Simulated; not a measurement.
# Stack of In2S2 under alpha-Ga2Se3 ferroelectric layer, upper layer turned by 180° in a perpendicular field, part 2 of 2

Wanted: the out-of-plane response of the stack of In2S2 under alpha-Ga2Se3 ferroelectric layer, upper layer turned by 180°. A positive field points along +c.

Plane-wave DFT, PBE-D3(BJ), built-in PAW.

So far. Step 2 (Relaxation): The lattice constant a goes from 3.870 to 3.821 Å.

## Step 3: Atoms held, field 0, start network

A sawtooth potential applies the field, turning back in the middle of the vacuum. With the dipole correction the typed value is the field outside the slab. The induced dipole is small, so the SCF threshold is tight.

The cell differs from the one that the last finished run ended in (c 60.233 → 33.259 Å).

The input, input.yaml:

```yaml
crystal:
  lattice:
    - [3.8212011808, 0.0, 0.0]
    - [-1.9106005904, 3.3092572955, 0.0]
    - [0.0, 0.0, 33.2593311019]
  atoms:
    - { symbol: S, position: [0.3333333333, 0.6666666667, 0.2706007518] }
    - { symbol: In, position: [0.0, 0.0, 0.3074164699] }
    - { symbol: In, position: [0.0, 0.0, 0.3914307842] }
    - { symbol: S, position: [0.3333333333, 0.6666666667, 0.4282124597] }
    - { symbol: Se, position: [0.3333333333, 0.6666666667, 0.5395957811] }
    - { symbol: Ga, position: [0.0, 0.0, 0.5738646701] }
    - { symbol: Se, position: [0.0, 0.0, 0.6443308718] }
    - { symbol: Ga, position: [0.6666666667, 0.3333333333, 0.6919774955] }
    - { symbol: Se, position: [0.3333333333, 0.6666666667, 0.7293992482] }
kpoints:
  mp_grid: { grid: [12, 12, 1] }
  band_path:
    path: [[0, 0, 0], [0.5, 0, 0], [0.33333333, 0.33333333, 0], [0, 0, 0]]
    npoints: 16
hamiltonian:
  xc: pbe
  dispersion: d3bj
scf:
  occupations: { method: fermi_dirac, width: 0.02585 }
  convergence: { dr2_threshold: 1.0e-10 }
efield:
  axis: 3
  dipole_correction: true
  ramp_position: 0.97
  ramp_width: 0.06
  amplitude: 0
output:
  dos: { projected: true, e_range: [-6, 5] }
  write_potential: true
  write_density: true
  volumetric_format: npy
  elf: true
```

Command:

```console
dft run input.yaml --threads 4 --pin off --max-ram 6144MiB --backend cpu --events-out ev --progress --plain --runs-dir out
```

Numbers of over 12 decimals in the logs are rounded to 6 here.

The program printed:

```text
[...]
Crystal: 9 atoms, lattice volume = 420.575 Å³
Basis set: ecut = 420 eV, 8235 PW (Γ)
Bands: 68, of which v1, the nominal top of the filled ones, is band 56 counted from 1 (55 counted from 0)
Symmetry: 6 space group operations
[...]
k-points: 19 of 144 (time reversal used)
[...]
SCF iter   1: F=—  HF=-36980.025084 eV  |F-HF|=—  |Δ(HF+E_count)|=         —  Δρ=1.63e-3  dr2=1.24e-1  ethr=1.77e-3  p=0.008 e·Å  D=3.64e-3 V/Å  ΔV_dip=-0.12 eV  dr2_dipole=9.50e-2  V_vac-E_F(+/−)=5.34/5.46 eV  ⟨swp⟩=7.6  Hψ=5615  notcnv=0  defer=6
efield: sawtooth ramp at fractional position 0.9700 (set: `efield.ramp_position`, or a place that a band, a saddle search or an elastic batch's reference lends), width 0.0600; the density the first Hamiltonian is built on has a dipole p = 0.008 e·Å; the dipole correction subtracts the counter field D = 3.64e-3 V/Å, which shifts the + side's vacuum level by -0.12 eV against the − side's; the planar-averaged density in the ramp window peaks in size at 1.3e-5 e/Å³
[...]
SCF iter   2: F=—  HF=-36980.036346 eV  |F-HF|=—  |Δ(HF+E_count)|=   1.13e-2  Δρ=2.53e-3  dr2=2.95e-1  ethr=1.10e-4  p=-0.140 e·Å  D=-6.01e-2 V/Å  ΔV_dip=2.00 eV  dr2_dipole=1.96e-1  V_vac-E_F(+/−)=6.15/4.16 eV  ⟨swp⟩=3.3  Hψ=1949  notcnv=0  defer=103
[...]
SCF iter  13: F=-36980.000962 eV  HF=-36980.000962 eV  |F-HF|=2.18e-11  |Δ(HF+E_count)|=    0.00e0  Δρ=1.07e-7  dr2=6.92e-11  ethr=1.00e-12  p=-0.075 e·Å  D=-3.25e-2 V/Å  ΔV_dip=1.08 eV  dr2_dipole=2.50e-11  V_vac-E_F(+/−)=5.77/4.69 eV  ⟨swp⟩=13.8  Hψ=5894  notcnv=0
SCF 1 converged in 13 iterations: F = -36980.000962 eV  dr2 = 6.92e-11
[...]
NSCF: frozen V_eff on 49 k-points
efield: sawtooth ramp at fractional position 0.9700 (kept from the solve that this one continues, or follows in the run), width 0.0600; the density the first Hamiltonian is built on has a dipole p = -0.075 e·Å; the dipole correction subtracts the counter field D = -3.25e-2 V/Å, which shifts the + side's vacuum level by +1.08 eV against the − side's; the planar-averaged density in the ramp window peaks in size at 7.6e-6 e/Å³
[...]
SCF converged after 13 iterations
Free energy (F): -36980.000962 eV
[...]
Internal energy: -36980.000962 eV  (E = F + TS)
E sigma→0 (E₀):  -36980.000962 eV
Entropy (-TS):   -0.000001 eV (-0.000 meV/atom)
Fermi energy:    1.602408 eV
Dipole field:    D = -0.032478 V/Å  (p = -0.075486 e·Å, saw-weighted, corrected)
Work function:   Φ+ = 5.7691 eV   Φ− = 4.6889 eV
Levels:          The Fermi level and band energies are counted from a zero that moves with the ramp; work functions are not
[...]
--- Band table (eV; the first three rows and the last of 19) ---
  k-point 0: bands = [... 52 lower, 0.9600, 0.9600, 1.0946, 1.0946, 1.8409, 2.4085, 3.2644, 3.3497, ... 8 higher]
  k-point 1: bands = [... 52 lower, 0.3710, 0.6557, 0.9011, 1.2575, 2.1664, 2.8285, 3.6599, 3.7112, ... 8 higher]
  k-point 2: bands = [... 52 lower, 0.1444, 0.2313, 0.4613, 1.3124, 2.6835, 3.3044, 3.9500, 4.0301, ... 8 higher]
  k-point 18: bands = [... 52 lower, -1.0603, -0.9534, -0.6574, 0.8531, 2.4957, 3.3324, 3.3984, 3.8902, ... 8 higher]
```

Run time: 77 s. Hardware: 4 threads of AMD EPYC (Zen 3), shared host; peak memory 1.6 GiB.

The column dr2 measures how far the density is from self-consistency, as an energy; F and HF (Harris–Foulkes) agree once it is small.

Numbers from this step:

```yaml
dipole_along_the_normal: -0.07549 e·Å
gap_along_the_path: 0.5278 eV
smallest_direct_gap_along_the_path: 0.7463 eV
step_between_the_vacuum_levels: 1.080 eV
ionisation_energy_upper_face: 6.058 eV
electron_affinity_upper_face: 5.531 eV
ionisation_energy_lower_face: 4.978 eV
gap_the_smaller_of_path_and_mesh: 0.5278 eV
```

Running mean over a fixed 2.5 Å (it still follows the layers) of the planar mean; the ramp of the sawtooth is left out. The electron's electrostatic potential energy less the Fermi level by z:

z (Å), electron's electrostatic potential energy less the Fermi level (eV) and a bar from the least value:
```
      3.5       4.69 ###########################
      4.0       4.69 ###########################
      4.5       4.69 ###########################
      5.0       4.69 ###########################
      5.5       4.68 ###########################
      6.0       4.67 ###########################
      6.5       4.59 ###########################
      7.0       4.21 ##########################
      7.5       2.83 #######################
      8.0       0.68 ##################
      8.5      -1.86 ############
      9.0      -4.52 ######
      9.5      -6.65 #
     10.0      -6.75 #
     10.5      -5.36 ####
     11.0      -3.80 ########
     11.5      -3.14 #########
     12.0      -3.36 #########
     12.5      -4.55 ######
     13.0      -6.18 ##
     13.5      -7.02 
     14.0      -5.75 ###
     14.5      -3.21 #########
     15.0      -0.62 ###############
     15.5       1.61 ####################
     16.0       2.84 #######################
     16.5       2.23 ######################
     17.0       0.60 ##################
     17.5      -1.59 #############
     18.0      -3.45 ########
     18.5      -4.39 ######
     19.0      -3.73 ########
     19.5      -2.57 ##########
     20.0      -1.49 #############
     20.5      -0.80 ###############
     21.0      -0.68 ###############
     21.5      -1.46 #############
     22.0      -2.56 ##########
     22.5      -3.31 #########
     23.0      -3.64 ########
     23.5      -3.53 ########
     24.0      -2.70 ##########
     24.5      -0.99 ##############
     25.0       1.10 ###################
     25.5       2.98 #######################
     26.0       4.52 ###########################
     26.5       5.46 #############################
     27.0       5.70 ##############################
     27.5       5.75 ##############################
     28.0       5.77 ##############################
     28.5       5.77 ##############################
     29.0       5.77 ##############################
     29.5       5.77 ##############################
     30.0       5.77 ##############################
```

The density of states has structure finer than the step of the table below, so its rows give means over 0.25 eV, whole bins alone (the curve runs from -6 to 2.22 eV). Peaks (eV: height): -4.460: 11.9, -4.350: 16.0, -3.660: 11.0, -3.300: 12.8, -2.660: 18.7, -1.310: 14.8, 1.720: 11.2.

Table of density of states by energy, zero at the Fermi level of the run, which the smearing sets inside the gap; means over each step:

energy (eV), density of states (states/eV a cell) and a bar:
```
    -5.75        1.3 #####
    -5.50        1.2 ####
    -5.25        1.1 ####
    -5.00        1.5 #####
    -4.75        2.2 ########
    -4.50        6.8 #######################
    -4.25        7.2 #########################
    -4.00        5.6 ###################
    -3.75        6.9 ########################
    -3.50        8.7 ##############################
    -3.25        8.4 #############################
    -3.00        5.7 ####################
    -2.75        7.4 #########################
    -2.50        7.7 ###########################
    -2.25        5.9 ####################
    -2.00        5.0 #################
    -1.75        3.6 #############
    -1.50        3.3 ###########
    -1.25        4.9 #################
    -1.00        1.6 #####
    -0.75        5.1 #################
    -0.50        2.7 #########
    -0.25        0.4 ##
     0.00        0.0 
     0.25        0.0 
     0.50        0.2 #
     0.75        1.2 ####
     1.00        3.9 #############
     1.25        5.0 #################
     1.50        6.2 #####################
     1.75        7.1 ########################
     2.00        2.5 #########
```

Projected DOS per atom over height of the atomic layer and energy from the Fermi level. Layers: S In In S Se Ga Se Ga Se from below.

Ten even steps from '_' (0.00 states/eV) to '@' (2.23 states/eV), each cell a mean:
```
__....__::--......
..----..--==::----
--====--....__....
::----::__________
__________________
__________________
__________________
____________##__++
____________++__**
________..__==..@@
..____....__--..==
::....::--__--..--
==::::==##..==::--
==....==##..::::--
@@....##++........
@@::::@@--..--..::
==....++++::::....
==::::++++--++--::
::....::..________
..____..__________
__________________
______________..__
```
Columns: height of the atomic layer (Å) from 9 to 24.3 (not evenly spaced); rows upwards: energy from the Fermi level (eV) from -5.96 to 2.23.

The electronic bands at the labelled points (eV, zero at the Fermi level of the run, which the smearing sets inside the gap):

```tsv
point	band 53	band 54	band 55	band 56	band 57	band 58	band 59	band 60
Γ	-0.64	-0.64	-0.51	-0.51	0.24	0.81	1.66	1.75
halfway	-1.78	-1.71	-1.27	-0.35	1.35	1.54	1.66	2.19
M	-2.41	-2.39	-1.28	-0.56	0.66	0.92	1.04	1.33
halfway	-2.67	-2.48	-1.70	-0.80	0.98	1.49	1.61	2.02
K	-2.66	-2.56	-2.26	-0.75	0.89	1.73	1.80	2.29
halfway	-1.87	-1.50	-1.19	-0.91	1.62	1.90	1.97	2.65
Γ	-0.64	-0.64	-0.51	-0.51	0.24	0.81	1.66	1.75
```

ELF in the ca plane at fractional y = 1.000, with atoms of In and Ga and Se within 0.2 Å of it. It is the smooth field of the valence electrons, not physical close to the nuclei.

Ten even steps from '0' (0.00) to '9' (0.82), each cell a mean:
```
02354200022100000000221001488536862000000000
23365322222210000012332223478999951111111000
23455322235542000135665332357999732345554210
22222222468875200367777531113565323578887531
21000013578986200488887631000011223589988642
21111113578886200478887631001222223589888642
22344322356764100256776432235788532467765421
33465333223321000023443323468999842223332100
12364310122100000001222112488778962000000000
01354200022100000000221111488415862000000000
```
Columns run along c (16.0 Å, from fractional 0.32 to 0.80 of the cell), rows up along a (3.8 Å). Atoms in or near the plane, at fractional coordinates: In at (0.39, 0.00), Ga at (0.57, 0.00), Se at (0.64, 0.00).

Valence density in the ca plane at fractional y = 1.000, with atoms of In and Ga and Se within 0.2 Å of it. It is the smooth field of the valence electrons, not physical close to the nuclei.

Ten steps, logarithmic in the rise over the least value, from '0' (0 e/Å³) to '9' (35 e/Å³), each cell a mean:
```
64211367631000000000014884223786310000000000
42111234321000000000012332112343210000000000
11000011111000000000011110001111100000000000
00000000011100000000111000000000000111100000
00000000011100000001111000000000001111110000
00000000011100000001111000000000001111110000
00000001111000000000111100000111000011100000
21100122210000000000011111111222110000000000
53111255521000000000012563112565210000000000
75211367641000000000015995224897310000000000
```
Columns run along c (16.0 Å, from fractional 0.32 to 0.80 of the cell), rows up along a (3.8 Å). Atoms in or near the plane, at fractional coordinates: In at (0.39, 0.00), Ga at (0.57, 0.00), Se at (0.64, 0.00).

Electrostatic potential energy in the ca plane at fractional y = 1.000, with atoms of In and Ga and Se within 0.2 Å of it. With pseudopotentials it is smooth inside the atoms' cores, unlike the true potential.

Ten even steps from '0' (-40 eV) to '9' (6 eV), each cell a mean:
```
99972000278610004899999999986433467467658999
99985212588741136899999999997544588645478999
99998767899887678999999999998877899987899999
99988889999998888899999999988899999999999888
99889999999999998889999999888899999999998888
99989999999999998899999999888899999999998888
99998888899988888999999999988888999999999999
99987535789864457899999999998755789865689999
99974000478720015899999999987433477556558999
99872000268510003799999999986444466467647999
```
Columns run along c (16.0 Å, from fractional 0.24 to 0.72 of the cell; values clipped at the 3rd and 97th percentile), rows up along a (3.8 Å). Atoms in or near the plane, at fractional coordinates: In at (0.31, 0.00), In at (0.39, 0.00), Ga at (0.57, 0.00), Se at (0.64, 0.00).

The gap is 0.53 eV, with the valence edge 6.06 eV and the conduction edge 5.53 eV under the upper vacuum level.

## Step 4: Single point, field 0.1 V/Å

Changes to input.yaml since step 3:

```diff
@@ -29,7 +29,6 @@
   dipole_correction: true
-  ramp_position: 0.97
-  ramp_width: 0.06
-  amplitude: 0
+  ramp_position: 0.9669
+  ramp_width: 0.0707
+  amplitude: 0.1
 output:
-  dos: { projected: true, e_range: [-6, 5] }
   write_potential: true
@@ -37,2 +36 @@
   volumetric_format: npy
-  elf: true
```

The program printed:

```text
[...]
Crystal: 9 atoms, lattice volume = 420.575 Å³
Basis set: ecut = 420 eV, 8235 PW (Γ)
Bands: 68, of which v1, the nominal top of the filled ones, is band 56 counted from 1 (55 counted from 0)
Symmetry: 6 space group operations
[...]
k-points: 19 of 144 (time reversal used)
[...]
k-point 0: bands = [... 52 lower, 1.0559, 1.0559, 1.1841, 1.1841, 1.7618, 2.4602, 3.2453, 3.3696, ... 8 higher]
  k-point 1: bands = [... 52 lower, 0.4656, 0.7493, 0.9924, 1.3490, 2.0791, 2.8879, 3.5967, 3.7727, ... 8 higher]
  k-point 2: bands = [... 52 lower, 0.1969, 0.3245, 0.5583, 1.4039, 2.5922, 3.3713, 3.8802, 4.0910, ... 8 higher]
  k-point 18: bands = [... 52 lower, -1.1553, -0.9073, -0.5671, 0.9504, 2.4010, 3.3101, 3.4166, 3.9533, ... 8 higher]
[key lines of the parts left out:]
SCF converged after 18 iterations
Free energy (F): -36979.998743 eV
Fermi energy:    1.608638 eV
Dipole field:    D = 0.013410 V/Å  (p = 0.031169 e·Å, saw-weighted, corrected)
```

It took 86 s on 4 threads; peak memory 1.4 GiB; 5.1 min of CPU time.

The dipole is 0.0312 e·Å, 0.107 e·Å from its value without field, and the gap 0.357 eV.

## Step 5: Single point, field -0.1 V/Å

Changes to input.yaml since step 4:

```diff
@@ -31,3 +31,3 @@
   ramp_width: 0.0707
-  amplitude: 0.1
+  amplitude: -0.1
 output:
```

The program printed:

```text
[...]
Crystal: 9 atoms, lattice volume = 420.575 Å³
Basis set: ecut = 420 eV, 8235 PW (Γ)
Bands: 68, of which v1, the nominal top of the filled ones, is band 56 counted from 1 (55 counted from 0)
Symmetry: 6 space group operations
[...]
k-points: 19 of 144 (time reversal used)
[...]
k-point 0: bands = [... 52 lower, 0.8561, 0.8561, 0.9987, 0.9987, 1.9057, 2.3599, 3.1661, 3.4371, ... 8 higher]
  k-point 1: bands = [... 52 lower, 0.2731, 0.5546, 0.8027, 1.1588, 2.2446, 2.7666, 3.5733, 3.7893, ... 8 higher]
  k-point 2: bands = [... 52 lower, 0.1112, 0.1307, 0.3577, 1.2136, 2.7673, 3.2326, 3.8964, 4.0824, ... 8 higher]
  k-point 18: bands = [... 52 lower, -0.9981, -0.9698, -0.7541, 0.7488, 2.5859, 3.2412, 3.4758, 3.8273, ... 8 higher]
[key lines of the parts left out:]
SCF converged after 18 iterations
Free energy (F): -36980.013834 eV
Fermi energy:    1.585476 eV
Dipole field:    D = -0.078266 V/Å  (p = -0.181911 e·Å, saw-weighted, corrected)
```

Wall time 83 s (4 threads); peak memory 1.4 GiB; 4.9 min of CPU time.

The dipole is -0.182 e·Å, -0.106 e·Å from its value without field, and the gap 0.691 eV.

## Step 6: Response, atoms held

This step: plane-wave DFT, PBE-D3(BJ), built-in PAW; response to a field along the normal, atoms held.

The dipoles give the slope, and the difference of two potentials shows where the field is screened.

This step gave:

```
equivalent conductor thickness p/(ε₀AE) : 15.25 Å
distance between the outer atoms        : 15.26 Å
```

The dipole of the cell by applied field:

```tsv
applied field (V/Å)	dipole of the cell (e·Å)
-0.1000	-0.182
0.0000	-0.0755
0.1000	0.0312
```

Local field over the applied field, running mean. From the potentials at -0.1 and 0.1 V/Å; running mean over 2.8 Å. Table of local field over applied field by z:

```tsv
z (Å)	local field over applied field
4.5	0.999
5.0	0.996
5.5	0.989
6.0	0.969
6.5	0.918
7.0	0.816
7.5	0.671
8.0	0.510
8.5	0.348
9.0	0.211
9.5	0.125
10.0	0.0869
10.5	0.0738
11.0	0.0826
11.5	0.0978
12.0	0.0885
12.5	0.0700
13.0	0.0695
13.5	0.0881
14.0	0.139
14.5	0.233
15.0	0.347
15.5	0.434
16.0	0.467
16.5	0.442
17.0	0.358
17.5	0.244
18.0	0.149
18.5	0.100
19.0	0.0845
19.5	0.0823
20.0	0.0837
20.5	0.0728
21.0	0.0568
21.5	0.0523
22.0	0.0496
22.5	0.0433
23.0	0.0533
23.5	0.0823
24.0	0.133
24.5	0.232
25.0	0.379
25.5	0.544
26.0	0.704
26.5	0.841
27.0	0.930
27.5	0.974
28.0	0.991
28.5	0.997
```

Electrons, planar mean, per unit field. Table of induced electron density by z:

```tsv
z (Å)	induced electron density (e/Å³ per V/Å)
4.5	3.4e-6
5.0	1.1e-5
5.5	3.7e-5
6.0	1.2e-4
6.5	3.3e-4
7.0	9.1e-4
7.5	0.00215
8.0	0.00354
8.5	0.00247
9.0	8.1e-4
9.5	4.9e-4
10.0	-7.1e-4
10.5	-7.5e-4
11.0	7.7e-4
11.5	3.6e-4
12.0	-7.9e-4
12.5	3.1e-5
13.0	0.00105
13.5	-3.0e-5
14.0	-5.7e-4
14.5	-0.00118
15.0	-0.00309
15.5	-0.00216
16.0	-6.1e-5
16.5	0.00194
17.0	0.00303
17.5	0.00151
18.0	6.9e-4
18.5	5.3e-5
19.0	-0.00118
19.5	-4.8e-4
20.0	9.0e-4
20.5	3.5e-4
21.0	4.3e-4
21.5	5.8e-4
22.0	-0.00127
22.5	-6.5e-4
23.0	9.5e-4
23.5	4.4e-4
24.0	-6.5e-4
24.5	-0.00110
25.0	-0.00296
25.5	-0.00325
26.0	-0.00180
26.5	-7.6e-4
27.0	-2.9e-4
27.5	-9.8e-5
28.0	-3.2e-5
28.5	-9.8e-6
```

The smaller of the gaps on the path and on the k-mesh, counted as 0 under 0.03 eV. The gap by applied field:

```tsv
applied field (V/Å)	gap (eV)
-0.1000	0.691
0.0000	0.528
0.1000	0.357
```

By hand: between -0.1 and 0.1 V/Å the dipole changes by 0.2131 e·Å, a slope of 1.065 e·Å²/V. A perfect conductor of thickness t has p = ε₀AEt, so t = 180.95 × 1.065 / 12.645 = 15.25 Å (e/ε₀ = 180.95 V·Å, A in Å²).

The induced dipole is that of a conductor 15.25 Å thick.

## Step 7: Summary of results

| Property | Result |
| --- | --- |
| gap without field | 0.528 eV |
| ionisation energy, upper face | 6.06 eV |
| electron affinity, upper face | 5.53 eV |
| step between the vacuum levels | 1.08 eV |
| equivalent conductor thickness, atoms held | 15.2 Å |

What this shows: The induced dipole equals that of a perfect conductor 15.25 Å thick, while the outer atoms lie 15.26 Å apart; an out-of-plane ε follows only once a thickness t is chosen, by 1 − 1/ε = 15.25 Å / t. The two faces differ: the vacuum level above lies 1.08 eV higher than the one below. The gap goes from 0.53 eV to 0.69 eV at -0.1 V/Å. With the field reversed the gap is 0.36 eV at 0.1 V/Å. Semilocal functionals give gaps that are too small, and excitons are not included. Spin-orbit coupling is left out, which matters for the bands of elements this heavy.

[Logs are printed without paths, hosts, clocks, repeated set-up lines and the standing remarks that a program may print on its own settings, such as how far it seeks lower states.]

[Hosts, paths, dates, database ids (printed as entryN), source tags and the programs' standing remarks are cut or masked in the printed files.]

[Maps of the electrostatic potential energy from the program leave out the sawtooth potential of an applied field or a dipole correction, so their vacuum need not be flat; planar profiles and work functions include it.]

[The density of states shown here was stored with 400 of the rows of the run's finer table, so its peaks can read low, often by over a quarter, or be missed, and its means over a window can be off by a tenth or more.]
